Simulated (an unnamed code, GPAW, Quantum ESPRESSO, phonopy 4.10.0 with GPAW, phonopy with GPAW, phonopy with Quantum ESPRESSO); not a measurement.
# NiTe2 (P-3m1): what a setting does to phonons from forces, part 2 of 2

Which setting is enough for the force constants of NiTe2 (P-3m1)?

Quantum ESPRESSO 7.5; DFT LDA, plane waves, GBRV ultrasoft pseudopotentials (first level; the others are named where they enter).

So far, highest optical zone-centre mode (no LO-TO term) (cm⁻¹): step 5 (force constants by phonopy, Quantum ESPRESSO LDA (own cell)) 248; step 7 (from forces to phonons, cutoff 800 eV, LDA, phonopy 4.10.0 with GPAW) 239; step 10 (from forces to phonons, cutoff 200 eV, LDA, phonopy 4.10.0 with GPAW) 243.

### 11. Side by side: Quantum ESPRESSO LDA GBRV ultrasoft 45 (own cell) and GPAW LDA 200

Modes are paired by rank here, not by symmetry.

Numbers from this step:

* root-mean-square difference: 6.48 cm⁻¹
* largest difference: 9.08 cm⁻¹

Mode numbers are those of the first run; the acoustic modes at Γ are left out. Frequencies side by side, by row:

```csv
q (reciprocal lattice),mode,Quantum ESPRESSO LDA GBRV ultrasoft 45 (own cell) (cm⁻¹),GPAW LDA 200 (cm⁻¹)
0 0 0,4,108.8,104.4
0 0 0,5,108.8,104.4
0 0 0,6,139.8,136.1
0 0 0,7,241.1,232.1
0 0 0,8,241.1,232.1
0 0 0,9,248.4,242.7
```

The largest difference on the solved modes is 9.1 cm⁻¹, 3.7 % of the first level's highest frequency, between 241 and 232 cm⁻¹ as paired by rank.

### 12. Displaced cells, cutoff 300 eV

forces.py reads:

```python
import os
import numpy as np
from ase.io import read, write
from gpaw import GPAW, PW, FermiDirac
from glob import glob
from ase.parallel import parprint, world

def calculator(label):
    return GPAW(mode=PW(300), xc='LDA', kpts={'size': (15, 15, 1), 'gamma': True}, occupations=FermiDirac(0.1),
                convergence={'forces': 1e-4, 'density': 1e-7}, maxiter=200, txt=label + '.txt')

forces = []
for name in sorted(glob('POSCAR-*')):
    atoms = read(name, format='vasp')
    atoms.calc = calculator(name.replace('POSCAR', 'disp'))
    forces.append(atoms.get_forces())
    parprint(name, 'energy', round(atoms.get_potential_energy(), 6), 'eV  largest force', round(float(abs(forces[-1]).max()), 5), 'eV/A', flush=True)
if world.rank == 0:
    np.save('forces.npy', np.array(forces))
```

POSCAR reads:

```
Ni Te
 1.0000000000000000
     3.6526555764005249    0.0000000000000000    0.0000000000000000
    -1.8263277882002620    3.1632925204377460    0.0000000000000000
     0.0000000000000000    0.0000000000000000   20.0000000000000000
 Ni  Te 
   1   2
Direct
  0.0000000000000000  0.0000000000000000  0.5000000000000000
  0.3333333333333333  0.6666666666666666  0.5697603000000000
  0.6666666666666666  0.3333333333333333  0.4302397000000000
```

displace.py reads:

```python
import phonopy
from phonopy.interface.calculator import read_crystal_structure, write_supercells_with_displacements

cell, info = read_crystal_structure('POSCAR', interface_mode='vasp')
ph = phonopy.Phonopy(cell, supercell_matrix=[1, 1, 1], primitive_matrix='P')
ph.generate_displacements(distance=0.02, is_diagonal=False)
write_supercells_with_displacements('vasp', ph.supercell, ph.supercells_with_displacements)
ph.save('phonopy_disp.yaml')
print(len(ph.supercells_with_displacements), 'displaced supercells of', len(ph.supercell), 'atoms')
```

Started as:

```sh
python displace.py
mpirun -n 4 gpaw python forces.py
```

Output:

```text
POSCAR-001 energy -16.335192 eV  largest force 0.29401 eV/A
POSCAR-002 energy -16.334866 eV  largest force 0.39493 eV/A
POSCAR-003 energy -16.336085 eV  largest force 0.29627 eV/A
POSCAR-004 energy -16.329138 eV  largest force 0.43069 eV/A
POSCAR-005 energy -16.341828 eV  largest force 0.25864 eV/A
```

The largest force components lie between 0.26 and 0.43 eV/Å.

### 13. Force constants by phonopy, cutoff 300 eV

phonons.py reads:

```python
import numpy as np
import phonopy

ph = phonopy.load('phonopy_disp.yaml', produce_fc=False, is_nac=False)
f = np.load('forces.npy')
ph.forces = f - f.mean(axis=1, keepdims=True)
ph.produce_force_constants()
ph.symmetrize_force_constants()
ph.run_qpoints([[0, 0, 0]])
print('THz', np.round(ph.qpoints.frequencies[0], 3))
ph.set_irreps([0, 0, 0], degeneracy_tolerance=0.05)
ph.show_irreps()
```

Started as:

```sh
python phonons.py
```

Output:

```text
THz [0.    0.    0.    3.114 3.114 4.088 6.896 6.896 7.192]

-------------------------------
  Irreducible representations
-------------------------------
q-point: [0. 0. 0.]
Point group: -3m
Point group at q-point: -3m

Original rotation matrices:

     1         2         3         4         5         6
 --------  --------  --------  --------  --------  --------
  1  0  0  -1  0  0   0 -1  0   0  1  0  -1  1  0   1 -1  0
  0  1  0   0 -1  0   1 -1  0  -1  1  0  -1  0  0   1  0  0
  0  0  1   0  0 -1   0  0  1   0  0 -1   0  0  1   0  0 -1

     7         8         9        10        11        12
 --------  --------  --------  --------  --------  --------
[...]
Transformation matrix:

 1.000 -0.000  0.000
 0.000  1.000  0.000
 0.000  0.000  1.000

Rotation matrices after transformation matrix:

     E         i        C3        S6        C3        S6
 --------  --------  --------  --------  --------  --------
[...]
C2'       sgd       C2'       sgd       C2'       sgd
 --------  --------  --------  --------  --------  --------
[...]
1  0  0  -1  0  0   0 -1  0   0  1  0  -1  1  0   1 -1  0
  0  0 -1   0  0  1   0  0 -1   0  0  1   0  0 -1   0  0  1

Character table:

  1 (  -0.000): Not found. Try adjusting tolerance value in IRREPS.
    ( 3,   0.0) ( 3, 180.0) ( 0,   0.0) ( 0,   0.0) ( 0,   0.0) ( 0,   0.0)
    ( 1, 180.0) ( 1,   0.0) ( 1, 180.0) ( 1,   0.0) ( 1, 180.0) ( 1,   0.0)

  4 (   3.114): Eg
    ( 2,   0.0) ( 2,   0.0) ( 1, 180.0) ( 1, 180.0) ( 1, 180.0) ( 1, 180.0)
[...]
6 (   4.088): A1g
[...]
7 (   6.896): Eu
[...]
9 (   7.192): A2u
    ( 1,   0.0) ( 1, 180.0) ( 1,   0.0) ( 1, 180.0) ( 1,   0.0) ( 1, 180.0)
    ( 1, 180.0) ( 1,   0.0) ( 1, 180.0) ( 1,   0.0) ( 1, 180.0) ( 1,   0.0)
```

The highest optical mode goes from 248 cm⁻¹ in the first run to 240 cm⁻¹ in the same cell.

### 14. Side by side: Quantum ESPRESSO LDA GBRV ultrasoft 45 (own cell) and GPAW LDA 300

Modes are paired by rank here, not by symmetry.

Worked out from the results:

```yaml
root_mean_square_difference: 7.97 cm⁻¹
largest_difference: 11.12 cm⁻¹
```

Mode numbers are those of the first run; the acoustic modes at Γ are left out. Frequencies side by side, by row:

```csv
q (reciprocal lattice),mode,Quantum ESPRESSO LDA GBRV ultrasoft 45 (own cell) (cm⁻¹),GPAW LDA 300 (cm⁻¹)
0 0 0,4,108.8,103.9
0 0 0,5,108.8,103.9
0 0 0,6,139.8,136.3
0 0 0,7,241.1,230
0 0 0,8,241.1,230
0 0 0,9,248.4,239.9
```

The largest difference on the solved modes is 11.1 cm⁻¹, 4.5 % of the first level's highest frequency, between 241 and 230 cm⁻¹ as paired by rank.

### 15. Forces on displaced atoms, cutoff 400 eV

forces.py: that of step 12 with these lines changed.

```diff
@@ -8,3 +8,3 @@
 def calculator(label):
-    return GPAW(mode=PW(300), xc='LDA', kpts={'size': (15, 15, 1), 'gamma': True}, occupations=FermiDirac(0.1),
+    return GPAW(mode=PW(400), xc='LDA', kpts={'size': (15, 15, 1), 'gamma': True}, occupations=FermiDirac(0.1),
                 convergence={'forces': 1e-4, 'density': 1e-7}, maxiter=200, txt=label + '.txt')
```

POSCAR is that of step 12.

displace.py is that of step 12.

Started as:

```sh
python displace.py
mpirun -n 4 gpaw python forces.py
```

Output:

```text
POSCAR-001 energy -16.521543 eV  largest force 0.31054 eV/A
POSCAR-002 energy -16.521229 eV  largest force 0.41087 eV/A
POSCAR-003 energy -16.522424 eV  largest force 0.31283 eV/A
POSCAR-004 energy -16.515151 eV  largest force 0.44596 eV/A
POSCAR-005 energy -16.528527 eV  largest force 0.27591 eV/A
```

The largest force components lie between 0.28 and 0.45 eV/Å.

### 16. From forces to phonons, cutoff 400 eV

phonons.py is that of step 13.

Started as:

```sh
python phonons.py
```

Output:

```text
THz [-0.     0.     0.     3.096  3.096  4.065  6.872  6.872  7.165]

-------------------------------
  Irreducible representations
-------------------------------
q-point: [0. 0. 0.]
Point group: -3m
Point group at q-point: -3m

Original rotation matrices:

     1         2         3         4         5         6
 --------  --------  --------  --------  --------  --------
  1  0  0  -1  0  0   0 -1  0   0  1  0  -1  1  0   1 -1  0
  0  1  0   0 -1  0   1 -1  0  -1  1  0  -1  0  0   1  0  0
  0  0  1   0  0 -1   0  0  1   0  0 -1   0  0  1   0  0 -1

     7         8         9        10        11        12
 --------  --------  --------  --------  --------  --------
[...]
Transformation matrix:

 1.000 -0.000  0.000
 0.000  1.000  0.000
 0.000  0.000  1.000

Rotation matrices after transformation matrix:

     E         i        C3        S6        C3        S6
 --------  --------  --------  --------  --------  --------
[...]
C2'       sgd       C2'       sgd       C2'       sgd
 --------  --------  --------  --------  --------  --------
[...]
1  0  0  -1  0  0   0 -1  0   0  1  0  -1  1  0   1 -1  0
  0  0 -1   0  0  1   0  0 -1   0  0  1   0  0 -1   0  0  1

Character table:

  1 (  -0.000): Not found. Try adjusting tolerance value in IRREPS.
    ( 3,   0.0) ( 3, 180.0) ( 0,   0.0) ( 0,   0.0) ( 0,   0.0) ( 0,   0.0)
    ( 1, 180.0) ( 1,   0.0) ( 1, 180.0) ( 1,   0.0) ( 1, 180.0) ( 1,   0.0)

  4 (   3.096): Eg
    ( 2,   0.0) ( 2,   0.0) ( 1, 180.0) ( 1, 180.0) ( 1, 180.0) ( 1, 180.0)
[...]
6 (   4.065): A1g
[...]
7 (   6.872): Eu
[...]
9 (   7.165): A2u
    ( 1,   0.0) ( 1, 180.0) ( 1,   0.0) ( 1, 180.0) ( 1,   0.0) ( 1, 180.0)
    ( 1, 180.0) ( 1,   0.0) ( 1, 180.0) ( 1,   0.0) ( 1, 180.0) ( 1,   0.0)
```

The highest optical mode goes from 248 cm⁻¹ in the first run to 239 cm⁻¹ in the same cell.

### 17. Side by side: Quantum ESPRESSO LDA GBRV ultrasoft 45 (own cell) and GPAW LDA 400

Modes are paired by rank here, not by symmetry.

Numbers from this step:

```yaml
root_mean_square_difference: 8.69 cm⁻¹
largest_difference: 11.92 cm⁻¹
```

Mode numbers are those of the first run; the acoustic modes at Γ are left out. Frequencies side by side, by row:

```csv
q (reciprocal lattice),mode,Quantum ESPRESSO LDA GBRV ultrasoft 45 (own cell) (cm⁻¹),GPAW LDA 400 (cm⁻¹)
0 0 0,4,108.8,103.3
0 0 0,5,108.8,103.3
0 0 0,6,139.8,135.6
0 0 0,7,241.1,229.2
0 0 0,8,241.1,229.2
0 0 0,9,248.4,239
```

The largest difference on the solved modes is 11.9 cm⁻¹, 4.8 % of the first level's highest frequency, between 241 and 229 cm⁻¹ as paired by rank.

### 18. Forces on displaced atoms, cutoff 550 eV

forces.py: that of step 15 with these lines changed.

```diff
@@ -8,3 +8,3 @@
 def calculator(label):
-    return GPAW(mode=PW(400), xc='LDA', kpts={'size': (15, 15, 1), 'gamma': True}, occupations=FermiDirac(0.1),
+    return GPAW(mode=PW(550), xc='LDA', kpts={'size': (15, 15, 1), 'gamma': True}, occupations=FermiDirac(0.1),
                 convergence={'forces': 1e-4, 'density': 1e-7}, maxiter=200, txt=label + '.txt')
```

POSCAR is that of step 15.

displace.py is that of step 15.

Started as:

```sh
python displace.py
mpirun -n 4 gpaw python forces.py
```

Output:

```text
POSCAR-001 energy -16.583684 eV  largest force 0.30644 eV/A
POSCAR-002 energy -16.583371 eV  largest force 0.4068 eV/A
POSCAR-003 energy -16.584565 eV  largest force 0.30868 eV/A
POSCAR-004 energy -16.577375 eV  largest force 0.44189 eV/A
POSCAR-005 energy -16.590586 eV  largest force 0.27171 eV/A
```

The largest force components lie between 0.27 and 0.44 eV/Å.

### 19. Force constants by phonopy, cutoff 550 eV

phonons.py is that of step 16.

Started as:

```sh
python phonons.py
```

Output:

```text
THz [-0.     0.     0.     3.097  3.097  4.066  6.873  6.873  7.165]

-------------------------------
  Irreducible representations
-------------------------------
q-point: [0. 0. 0.]
Point group: -3m
Point group at q-point: -3m

Original rotation matrices:

     1         2         3         4         5         6
 --------  --------  --------  --------  --------  --------
  1  0  0  -1  0  0   0 -1  0   0  1  0  -1  1  0   1 -1  0
  0  1  0   0 -1  0   1 -1  0  -1  1  0  -1  0  0   1  0  0
  0  0  1   0  0 -1   0  0  1   0  0 -1   0  0  1   0  0 -1

     7         8         9        10        11        12
 --------  --------  --------  --------  --------  --------
[...]
Transformation matrix:

 1.000 -0.000  0.000
 0.000  1.000  0.000
 0.000  0.000  1.000

Rotation matrices after transformation matrix:

     E         i        C3        S6        C3        S6
 --------  --------  --------  --------  --------  --------
[...]
C2'       sgd       C2'       sgd       C2'       sgd
 --------  --------  --------  --------  --------  --------
[...]
1  0  0  -1  0  0   0 -1  0   0  1  0  -1  1  0   1 -1  0
  0  0 -1   0  0  1   0  0 -1   0  0  1   0  0 -1   0  0  1

Character table:

  1 (  -0.000): Not found. Try adjusting tolerance value in IRREPS.
    ( 3,   0.0) ( 3, 180.0) ( 0,   0.0) ( 0,   0.0) ( 0,   0.0) ( 0,   0.0)
    ( 1, 180.0) ( 1,   0.0) ( 1, 180.0) ( 1,   0.0) ( 1, 180.0) ( 1,   0.0)

  4 (   3.097): Eg
    ( 2,   0.0) ( 2,   0.0) ( 1, 180.0) ( 1, 180.0) ( 1, 180.0) ( 1, 180.0)
[...]
6 (   4.066): A1g
[...]
7 (   6.873): Eu
[...]
9 (   7.165): A2u
    ( 1,   0.0) ( 1, 180.0) ( 1,   0.0) ( 1, 180.0) ( 1,   0.0) ( 1, 180.0)
    ( 1, 180.0) ( 1,   0.0) ( 1, 180.0) ( 1,   0.0) ( 1, 180.0) ( 1,   0.0)
```

The highest optical mode goes from 248 cm⁻¹ in the first run to 239 cm⁻¹ in the same cell.

### 20. Side by side: Quantum ESPRESSO LDA GBRV ultrasoft 45 (own cell) and GPAW LDA 550

Modes are paired by rank here, not by symmetry.

Numbers from this step:

```
root-mean-square difference : 8.65 cm⁻¹
largest difference          : 11.87 cm⁻¹
```

Mode numbers are those of the first run; the acoustic modes at Γ are left out. Frequencies side by side, by row:

```csv
q (reciprocal lattice),mode,Quantum ESPRESSO LDA GBRV ultrasoft 45 (own cell) (cm⁻¹),GPAW LDA 550 (cm⁻¹)
0 0 0,4,108.8,103.3
0 0 0,5,108.8,103.3
0 0 0,6,139.8,135.6
0 0 0,7,241.1,229.3
0 0 0,8,241.1,229.3
0 0 0,9,248.4,239
```

The largest difference on the solved modes is 11.9 cm⁻¹, 4.8 % of the first level's highest frequency, between 241 and 229 cm⁻¹ as paired by rank.

### 21. The ladder

Results are set side by side.

Optical modes at the zone centre, no LO-TO term. Levels:

```csv
level,volume (Å³/atom),highest (cm⁻¹),median (cm⁻¹),lowest optical (cm⁻¹),imaginary modes
Quantum ESPRESSO LDA GBRV ultrasoft 45 (own cell),77.03,248.4,190.5,108.8,0
GPAW LDA 800,77.03,239,182.4,103.3,0
GPAW LDA 200,77.03,242.7,184.1,104.4,0
GPAW LDA 300,77.03,239.9,183.2,103.9,0
GPAW LDA 400,77.03,239,182.4,103.3,0
GPAW LDA 550,77.03,239,182.4,103.3,0
```

The highest mode spans 239.0 to 248.4 cm⁻¹ over the rows.

### 22. Outcome

```json
{"space group after relaxation": "P-3m1", "highest and lowest optical mode, Quantum ESPRESSO LDA GBRV ultrasoft 45 (own cell)": "248 and 109 cm⁻¹", "highest and lowest optical mode, GPAW LDA 800": "239 and 103 cm⁻¹", "highest and lowest optical mode, GPAW LDA 200": "243 and 104 cm⁻¹", "highest and lowest optical mode, GPAW LDA 300": "240 and 104 cm⁻¹", "highest and lowest optical mode, GPAW LDA 400": "239 and 103 cm⁻¹", "highest and lowest optical mode, GPAW LDA 550": "239 and 103 cm⁻¹", "highest optical zone-centre mode (no LO-TO term) (first level)": "248.4 cm⁻¹"}
```

In words: Beside GPAW LDA 800, GPAW LDA 300, GPAW LDA 400 and GPAW LDA 550 hold all modes within the tolerance of 2 cm⁻¹, while GPAW LDA 200 moves one by 3.7 cm⁻¹. Against the plane-wave reference GPAW LDA 800 misses by 3.5 % of its highest frequency (root mean square), an offset that the series doesn't resolve (program, basis, potentials); GPAW LDA 200 comes nearer, at 2.6 %. With Quantum ESPRESSO LDA the optical modes of NiTe2 at the zone centre run from 109 to 248 cm⁻¹, so it is stable at Γ. No row of the table has an imaginary mode at the zone centre; other wavevectors were not solved. All members share one cell. These are harmonic frequencies at zero temperature: anharmonic shifts and linewidths and thermal expansion are left out. Spin-orbit coupling is left out, which can matter for the heavy elements here. The sheet is repeated along c with vacuum between and no cut of the Coulomb interaction. In a metal the frequencies hang on the k mesh and the smearing, most of all near Kohn anomalies. The runs are without spin polarisation, although the cell has an odd electron count or an open d or f shell, so a magnetic state was not tested. The unnamed code's run uses PAW files made for PBE under another functional. The sheet was typed on a prototype. The electrons are smeared by 0.1 eV in the forces, which acts like an electron temperature; in a metal or semimetal, modes can move by several per cent with it and with the k mesh.

[Host names and launcher messages were left out of these logs when they were recorded.]

[Logs are printed without paths, hosts, clocks, repeated set-up lines and the standing remarks that a program may print on its own settings, such as how far it seeks lower states.]

[Hosts, paths, dates, database ids (printed as entryN), source tags and the programs' standing remarks are cut or masked in the printed files.]
